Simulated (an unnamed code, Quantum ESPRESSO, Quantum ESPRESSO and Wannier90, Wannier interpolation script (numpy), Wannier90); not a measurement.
**1 ML V on Ru(0001), fcc site, 1 substrate layers: intrinsic Hall effects**

Wanted: a Wannier model of 1 ML V on Ru(0001), fcc site, 1 substrate layers with spin–orbit coupling, checked against the run, and its Hall response.

Program: Quantum ESPRESSO and Wannier90. Level of theory: PBE, plane waves, spinors with spin–orbit coupling; Wannier interpolation. Results are calculated unless marked as measured.

### Step 1. Set-up

The cell holds 2 atoms: 1 Ru and 1 V. Cell: a = 2.706 Å, b = 2.706 Å, c = 16.193 Å, α = 90.0°, β = 90.0°, γ = 120.0°. pseudomorphic film on the measured substrate lattice, hard-sphere layer spacings, unrelaxed, 14 A of vacuum. Vacuum lies along c.

 

### Step 2. The state with spin–orbit coupling

Anomalous and spin Hall currents need spin–orbit coupling here, so the states are spinors from the start. The run fixes the density and the energy scale for the windows of the Wannier step. With the coupling on, the direction of the moments lowers the symmetry and decides which components may be finite.

Starting order: parallel moments, majority spin along (0.00, 0.00, 1.00).

Input file scf.in:

```
&control
  calculation = 'scf', prefix = 'w', outdir = './tmp', pseudo_dir = './pseudo'
/
&system
  ibrav = 0, nat = 2, ntyp = 2
  ecutwfc = 71
  occupations = 'smearing', smearing = 'fd', degauss = 0.003675
  nbnd = 55
  noncolin = .true., lspinorb = .true.
  starting_magnetization(1) = 0.141, angle1(1) = 0.0000, angle2(1) = 0.0000
  starting_magnetization(2) = 0.173, angle1(2) = 0.0000, angle2(2) = 0.0000
/
&electrons
  conv_thr = 1e-09, mixing_beta = 0.4, mixing_mode = 'plain', electron_maxstep = 100
/
CELL_PARAMETERS angstrom
 2.70580000 0.00000000 0.00000000
 -1.35290000 2.34329200 0.00000000
 0.00000000 0.00000000 16.19345800
ATOMIC_SPECIES
 Ru 1.0 Ru.upf
 V 1.0 V.upf
ATOMIC_POSITIONS crystal
 Ru 0.00000000 0.00000000 0.43227300
 V 0.66666700 0.33333300 0.56772700
K_POINTS automatic
 9 9 1 0 0 0
```

The run is started by

```
> OMP_NUM_THREADS=1 mpirun -n 2 pw.x -nk 2 -in scf.in > scf.out
```

What it wrote:

```text
[excerpt: banner, timings and solver notes left out]
Program PWSCF v.7.5 starts
     bravais-lattice index     =            0
     lattice parameter (alat)  =       5.1132  a.u.
     unit-cell volume          =     692.8804 (a.u.)^3
     number of atoms/cell      =            2
     number of atomic types    =            2
     number of electrons       =        29.00
     number of Kohn-Sham states=           55
     kinetic-energy cutoff     =      71.0000  Ry
     charge density cutoff     =     284.0000  Ry
     scf convergence threshold =      1.0E-09
     mixing beta               =       0.4000
     number of iterations used =            8  plain     mixing
     Exchange-correlation= PBE
                           (   1   4   3   4   0   0   0)
     Noncollinear calculation with spin-orbit
     celldm(1)=   5.113221  celldm(2)=   0.000000  celldm(3)=   0.000000
     celldm(4)=   0.000000  celldm(5)=   0.000000  celldm(6)=   0.000000
     crystal axes: (cart. coord. in units of alat)
               a(1) = (   1.000000   0.000000   0.000000 )
               a(2) = (  -0.500000   0.866026   0.000000 )
               a(3) = (   0.000000   0.000000   5.984721 )
     reciprocal axes: (cart. coord. in units 2 pi/alat)
               b(1) = (  1.000000  0.577350 -0.000000 )
               b(2) = (  0.000000  1.154700  0.000000 )
               b(3) = (  0.000000 -0.000000  0.167092 )
     PseudoPot. # 1 for Ru read from file:
     ./pseudo/Ru.upf
     Pseudo is Norm-conserving + core correction, Zval = 16.0
     Generated using ONCVPSP code by D. R. Hamann
     PseudoPot. # 2 for V  read from file:
     ./pseudo/V.upf
     Pseudo is Norm-conserving + core correction, Zval = 13.0
     Generated using ONCVPSP code by D. R. Hamann
     atomic species   valence    mass     pseudopotential
     Ru               16.00     1.00000     Ru( 1.00)
     V                13.00     1.00000     V ( 1.00)
      6 Sym. Ops. (no inversion) found
   Cartesian axes
     site n.     atom                  positions (alat units)
         1        Ru     tau(   1) = (   0.0000000   0.0000000   2.5870333  )
         2        V      tau(   2) = (   0.5000005   0.2886749   3.3976877  )
     number of k points=    19  Fermi-Dirac smearing, width (Ry)=  0.0037
                       cart. coord. in units 2pi/alat
        k(    1) = (   0.0000000   0.0000000   0.0000000), wk =   0.0123457
        k(    2) = (   0.0000000   0.1283000   0.0000000), wk =   0.0740741
[... cut ...]
     0.5115   0.9350   0.9786   1.4018   1.8668   2.1524   2.6692   3.0022
     3.3582   3.7881   3.8185   4.3564   5.1973   5.8717   6.0535   6.5646
     8.6651   9.0629  10.3460  10.5921  10.6836  10.8175  12.7927  12.8844
    13.0340  13.1385  13.3379  13.9128  14.0253  14.4457  15.2296
          k =-0.2222 0.5132 0.0000 (  7008 PWs)   bands (ev):
   -70.1883 -70.1481 -62.5219 -61.4636 -42.6310 -42.6141 -39.3787 -39.3478
   -39.1208 -39.1174 -36.8986 -36.5787 -36.2184 -35.5238 -35.3574 -35.0880
    -1.3653  -1.2411  -1.1240  -1.0872  -0.3162   0.1305   0.3799   0.4911
     0.8245   0.9520   1.1500   1.4193   1.9563   2.4455   2.8877   3.1802
     3.6467   3.7404   3.8204   4.4579   6.9620   7.6814   8.3829   8.7218
     9.9251  10.7574  10.9161  11.0847  12.0195  12.4999  12.5615  12.9048
    12.9747  13.1005  13.1722  13.4021  14.1894  14.4789  14.6620
          k =-0.3333 0.5774 0.0000 (  7017 PWs)   bands (ev):
   -70.1821 -70.1419 -62.5158 -61.4575 -42.6426 -42.6252 -39.3840 -39.3470
   -39.1582 -39.1495 -36.9012 -36.5767 -36.2560 -35.5157 -35.3558 -35.1373
    -1.0688  -0.8710  -0.6083  -0.6012  -0.0940   0.1395   0.2573   0.2667
     0.3180   0.3574   1.1894   1.2200   2.3093   2.3133   2.7546   3.3046
     3.4277   3.4706   3.7604   4.3570   9.1373   9.2435   9.9549   9.9687
    10.2168  10.5303  10.9491  11.4059  11.4806  11.6355  11.8156  12.2331
    13.1955  13.7851  13.9104  14.3271  14.3915  14.4927  15.3417
     the Fermi energy is     2.0422 ev
!    total energy              =    -349.60784774 Ry
     estimated scf accuracy    <          3.3E-10 Ry
     smearing contrib. (-TS)   =      -0.00158397 Ry
     internal energy E=F+TS    =    -349.60626378 Ry
     The total energy is F=E-TS. E is the sum of the following terms:
     one-electron contribution =   -1434.80459826 Ry
     hartree contribution      =     716.32405587 Ry
     xc contribution           =     -56.82051380 Ry
     ewald contribution        =     425.69479242 Ry
     total magnetization       =    -0.00     0.00     1.33 Bohr mag/cell
     absolute magnetization    =     1.45 Bohr mag/cell
     convergence has been achieved in  27 iterations
     XML data file, charge density, pseudopotentials, collected wavefunctions
     Called by init_run:
     Called by electrons:
     Called by c_bands:
     Called by *egterg:
     Called by h_psi:
                                        0.00s GPU  (    1022 calls)
     General routines
     Parallel routines
=------------------------------------------------------------------------------=
   JOB DONE.
=------------------------------------------------------------------------------=
=------------------------------------------------------------------------------=
   JOB DONE.
=------------------------------------------------------------------------------=
```

Elapsed: 5.2 min, on 2 MPI ranks of Arm Neoverse V2, shared host; 10 min of CPU time.

Read from the output:

```yaml
fermi_energy: 2.042 eV
magnetization: 0, 0, 1.33 μB
absolute_magnetization: 1.45 μB
```

Spin moment in the sphere by atom:

```csv
atom,x (μB),y (μB),z (μB),size
Ru1,0.00,0.00,-0.05,0.05
V2,0.00,0.00,1.04,1.04
```

The run ends ferromagnetic; some typed moments changed sign, turned or fell under 0.15 μB.

### Step 3. States along a path

A path that lies mostly off the mesh serves as the test of the interpolation.

Input file bands.in:

```
&control
  calculation = 'bands', prefix = 'w', outdir = './tmp', pseudo_dir = './pseudo', verbosity = 'low'
/
&system
  ibrav = 0, nat = 2, ntyp = 2
  ecutwfc = 71
  occupations = 'smearing', smearing = 'fd', degauss = 0.003675
  nbnd = 55
  noncolin = .true., lspinorb = .true.
  starting_magnetization(1) = 0.141, angle1(1) = 0.0000, angle2(1) = 0.0000
  starting_magnetization(2) = 0.173, angle1(2) = 0.0000, angle2(2) = 0.0000
/
&electrons
  conv_thr = 1e-09, mixing_beta = 0.4, mixing_mode = 'plain', electron_maxstep = 100, diago_full_acc = .true.
/
CELL_PARAMETERS angstrom
 2.70580000 0.00000000 0.00000000
 -1.35290000 2.34329200 0.00000000
 0.00000000 0.00000000 16.19345800
ATOMIC_SPECIES
 Ru 1.0 Ru.upf
 V 1.0 V.upf
ATOMIC_POSITIONS crystal
 Ru 0.00000000 0.00000000 0.43227300
 V 0.66666700 0.33333300 0.56772700
K_POINTS crystal_b
4
 0.00000000 0.00000000 0.00000000 10
 0.49999996 0.00000005 0.00000000 10
 0.33333331 0.33333341 0.00000000 10
 0.00000000 0.00000000 0.00000000 10
```

The run is started by

```
> OMP_NUM_THREADS=1 mpirun -n 2 pw.x -nk 2 -in bands.in > bands.out
```

What it wrote:

```text
[excerpt: banner, timings and solver notes left out]
[banner, memory and clock lines left out]
     bravais-lattice index     =            0
     lattice parameter (alat)  =       5.1132  a.u.
     unit-cell volume          =     692.8804 (a.u.)^3
     number of atoms/cell      =            2
     number of atomic types    =            2
     number of electrons       =        29.00
     number of Kohn-Sham states=           55
     kinetic-energy cutoff     =      71.0000  Ry
     charge density cutoff     =     284.0000  Ry
     Exchange-correlation= PBE
[...]
-70.3014 -70.2612 -62.6318 -61.5743 -42.3812 -42.3722 -39.0613 -39.0589
   -38.8313 -38.7876 -36.6129 -36.5533 -35.8348 -35.3959 -35.1604 -34.7114
    -3.9642  -3.7407  -2.6267  -2.2215   0.3088   0.3307   0.4579   0.5810
     0.5987   0.7546   1.0873   1.6892   1.7028   2.0427   2.2839   2.3673
     2.7398   2.8006   2.8850   3.0279   3.3722   3.3856   3.7649   3.8246
     4.6681   4.7059   6.2175   6.4674   6.7088   6.8408   8.3580   8.5265
     9.5978   9.8241  12.3796  12.6149  13.6830  13.9683  17.3595
     XML data file, pseudopotentials, collected wavefunctions
                                        0.00s GPU  (     852 calls)
                                        0.00s GPU  (     852 calls)
```

It took 2.8 min on 2 MPI ranks.

### Step 4. States on the Wannier mesh

This interface needs every point of a uniform mesh, without symmetry, and many empty states for the outer window.

Input file nscf.in:

```
&control
  calculation = 'nscf', prefix = 'w', outdir = './tmp', pseudo_dir = './pseudo', verbosity = 'low'
/
&system
  ibrav = 0, nat = 2, ntyp = 2
  ecutwfc = 71
  occupations = 'smearing', smearing = 'fd', degauss = 0.003675
  nbnd = 176
  noncolin = .true., lspinorb = .true.
  starting_magnetization(1) = 0.141, angle1(1) = 0.0000, angle2(1) = 0.0000
  starting_magnetization(2) = 0.173, angle1(2) = 0.0000, angle2(2) = 0.0000
  nosym = .true., noinv = .true.
/
&electrons
  conv_thr = 1e-09, mixing_beta = 0.4, mixing_mode = 'plain', electron_maxstep = 100, diago_full_acc = .true.
/
CELL_PARAMETERS angstrom
 2.70580000 0.00000000 0.00000000
 -1.35290000 2.34329200 0.00000000
 0.00000000 0.00000000 16.19345800
ATOMIC_SPECIES
 Ru 1.0 Ru.upf
 V 1.0 V.upf
ATOMIC_POSITIONS crystal
 Ru 0.00000000 0.00000000 0.43227300
 V 0.66666700 0.33333300 0.56772700
K_POINTS crystal
36
 0.0000000000 0.0000000000 0.0000000000 0.02777778
 0.0000000000 0.1666666667 0.0000000000 0.02777778
 0.0000000000 0.3333333333 0.0000000000 0.02777778
 ... (the rest of the uniform mesh)
```

The run is started by

```
> OMP_NUM_THREADS=1 mpirun -n 2 pw.x -nk 2 -in nscf.in > nscf.out
```

What it wrote:

```text
[excerpt: banner, timings and solver notes left out]
[banner, memory and clock lines left out]
     bravais-lattice index     =            0
     lattice parameter (alat)  =       5.1132  a.u.
     unit-cell volume          =     692.8804 (a.u.)^3
     number of atoms/cell      =            2
     number of atomic types    =            2
     number of electrons       =        29.00
     number of Kohn-Sham states=          176
     kinetic-energy cutoff     =      71.0000  Ry
     charge density cutoff     =     284.0000  Ry
[...]
37.5835  37.8450  38.2003  38.2514  38.4176  38.4827  38.8670  38.9783
    39.0782  39.2789  39.8656  40.1113  40.1345  40.3494  40.3784  40.5917
    40.9234  41.2069  41.4883  41.5508  41.8096  41.8761  42.4836  42.6635
    42.6680  43.1177  43.2141  43.5008  43.9865  44.2361  44.2615  44.5567
    44.5805  45.0851  45.1520  45.3473  45.3812  45.6994  46.0220  46.3150
     the Fermi energy is     2.0078 ev
     (compare with:     2.0422 eV, computed in scf)
     XML data file, pseudopotentials, collected wavefunctions
                                        0.00s GPU  (     795 calls)
                                        0.00s GPU  (     795 calls)
```

It took 16 min on 2 MPI ranks.

### Step 5. Overlaps, projections and spin matrices

Overlaps between neighbouring points give spreads and the position operator; the spin matrices serve the spin current.

Input file pw2wan.in:

```
&inputpp
  outdir = './tmp', prefix = 'w', seedname = 'w'
  write_mmn = .true., write_amn = .true., write_spn = .true., spn_formatted = .true.
/
```

The run is started by

```
> OMP_NUM_THREADS=1 mpirun -n 2 pw2wannier90.x -in pw2wan.in > pw2wannier90.out
```

What it wrote:

```text
[excerpt: banner, timings and solver notes left out]
[banner, memory and clock lines left out]
     Reading nscf_save data
     ./tmp/w.save/
     IMPORTANT: XC functional enforced from input :
     Exchange-correlation= PBE
                           (   1   4   3   4   0   0   0)
     Any further DFT definition will be discarded
     Please, verify this is what you really want
     Reading collected, re-writing distributed wavefunctions
      Spin CASE ( non-collinear )
  Wannier mode is: standalone
  -----------------
  *** Reading nnkp
  -----------------
[...]
0.000000    0.000000    2.587015  1  1  1    1.000000
[... cut ...]
  *** Compute  A projections
  Number of local k points =       36
  AMN calculated
  ---------------
  *** Compute  M
  ---------------
  Number of local k points =       36
  MMN calculated
  ------------------
  *** Compute  Spin
  ------------------
  Number of local k points =       36
  SPIN calculated
  *** Orbital terms are not computed
  *** SHC terms are not computed
  ----------------
  *** Write bands
  ----------------
  *** Plot info is not printed
  *** Parity info is not printed
  ------------
  *** Stop pp
  ------------
     Internal routines:
     Internal routines:
```

Wall time 2.1 min (2 MPI ranks); 4.2 min of CPU time.

### Step 6. Wannier90

The subspace is chosen for smoothness across the zone with the frozen states kept; with no localisation steps the functions are the projections of the trial orbitals on that subspace.

Input file w.win:

```
num_wann = 36
num_bands = 160
exclude_bands = 1-16
dis_win_max = 41.73
dis_froz_max = 5.04
dis_num_iter = 100
dis_conv_tol = 1e-7
dis_mix_ratio = 0.8
num_iter = 0
conv_tol = 1e-6
conv_window = 4
num_print_cycles = 50
guiding_centres = true
spinors = true
spn_formatted = true
write_u_matrices = true
begin projections
f=0.000000,0.000000,0.432273:s;p;d
f=0.666667,0.333333,0.567727:s;p;d
end projections
begin unit_cell_cart
ang
 2.70580000 0.00000000 0.00000000
 -1.35290000 2.34329200 0.00000000
 0.00000000 0.00000000 16.19345800
end unit_cell_cart
begin atoms_frac
Ru 0.00000000 0.00000000 0.43227300
V 0.66666700 0.33333300 0.56772700
end atoms_frac
mp_grid = 6 6 1
begin kpoints
 0.0000000000 0.0000000000 0.0000000000
 0.0000000000 0.1666666667 0.0000000000
 0.0000000000 0.3333333333 0.0000000000
 ... (the rest of the uniform mesh)
end kpoints
```

The run is started by

```
> OMP_NUM_THREADS=1 mpirun -n 2 wannier90.x w > wannier90.out
```

What it wrote:

```text
[excerpt: banners, tables of k-points and intermediate centres left out]
                                    SYSTEM
                                    ------
                              Lattice Vectors (Ang)
                    a_1     2.705800   0.000000   0.000000
                    a_2    -1.352900   2.343292   0.000000
                    a_3     0.000000   0.000000  16.193458
                   Unit Cell Volume:     102.67429  (Ang^3)
                        Reciprocal-Space Vectors (Ang^-1)
                    b_1     2.322117   1.340675  -0.000000
                    b_2     0.000000   2.681350   0.000000
                    b_3     0.000000  -0.000000   0.388008
 *----------------------------------------------------------------------------*
 |   Site       Fractional Coordinate          Cartesian Coordinate (Ang)     |
 +----------------------------------------------------------------------------+
 | ru   1   0.00000   0.00000   0.43227   |    0.00000   0.00000   6.99999    |
 | v    1   0.66667   0.33333   0.56773   |    1.35290   0.78110   9.19346    |
 *----------------------------------------------------------------------------*
                                ------------
                                K-POINT GRID
[... cut ...]
  WF centre and spread   18  ( -0.000000, -0.000568,  7.002692 )     0.79308653
  WF centre and spread   19  (  1.352897,  0.781099,  9.195344 )     2.42843616
  WF centre and spread   20  (  1.352897,  0.781099,  9.229394 )     2.68159782
  WF centre and spread   21  (  1.352917,  0.781088,  9.684136 )     2.25163040
  WF centre and spread   22  (  1.352916,  0.781089,  9.768120 )     2.17805682
  WF centre and spread   23  (  1.352900,  1.033670,  9.446549 )     2.43547715
  WF centre and spread   24  (  1.352900,  1.077064,  9.362416 )     3.05490457
  WF centre and spread   25  (  1.352902,  0.512573,  9.446549 )     2.45558359
  WF centre and spread   26  (  1.352903,  0.466608,  9.362416 )     3.10799621
  WF centre and spread   27  (  1.352902,  0.781096,  9.224088 )     0.79468402
  WF centre and spread   28  (  1.352901,  0.781097,  9.225043 )     0.82577706
  WF centre and spread   29  (  1.352898,  0.786206,  9.220268 )     0.75224499
  WF centre and spread   30  (  1.352897,  0.786770,  9.219497 )     0.77297011
  WF centre and spread   31  (  1.352903,  0.775924,  9.220268 )     0.75224504
  WF centre and spread   32  (  1.352903,  0.775354,  9.219498 )     0.77297053
  WF centre and spread   33  (  1.352901,  0.779871,  9.195271 )     0.67862708
  WF centre and spread   34  (  1.352902,  0.780205,  9.191561 )     0.67844317
  WF centre and spread   35  (  1.352898,  0.782338,  9.195271 )     0.67862994
  WF centre and spread   36  (  1.352898,  0.782001,  9.191561 )     0.67844606
  Sum of centres and spreads ( 24.352235, 14.034374,292.534229 )    55.57186999
         Spreads (Ang^2)       Omega I      =    29.798318901
        ================       Omega D      =     1.378872068
                               Omega OD     =    24.394683282
    Final Spread (Ang^2)       Omega Total  =    55.571874251
 Writing checkpoint file w.chk... done
 *---------------------------------------------------------------------------*
 |                               PLOTTING                                    |
 *---------------------------------------------------------------------------*
 *===========================================================================*
 *===========================================================================*
 All done: wannier90 exiting
```

Wannier90's subspace iteration was stopped at its cap, which is common practice; the check of the interpolation is the first test of the model.

Numbers from this step:

| Quantity | Value |
| --- | --- |
| gauge-invariant spread | 29.80 Å² |
| diagonal spread | 1.379 Å² |
| off-diagonal spread | 24.39 Å² |
| total spread | 55.57 Å² |

[end of part 1 of 3]

[Logs and program files are shortened in this print: banners, set-up blocks, solver, clock and traceback lines can be left out without a mark of their own.]

[Logs are printed without paths, hosts, clocks, repeated set-up lines and the standing remarks that a program may print on its own settings, such as how far it seeks lower states.]

[Hosts, paths, dates, database ids (printed as entryN), source tags and the programs' standing remarks are cut or masked in the printed files.]

[Where a cell is said to come from a database of computed structures, the database is the Materials Project.]

[Lattice constants of own cells that a recipe calls measured were typed without a cited source.]
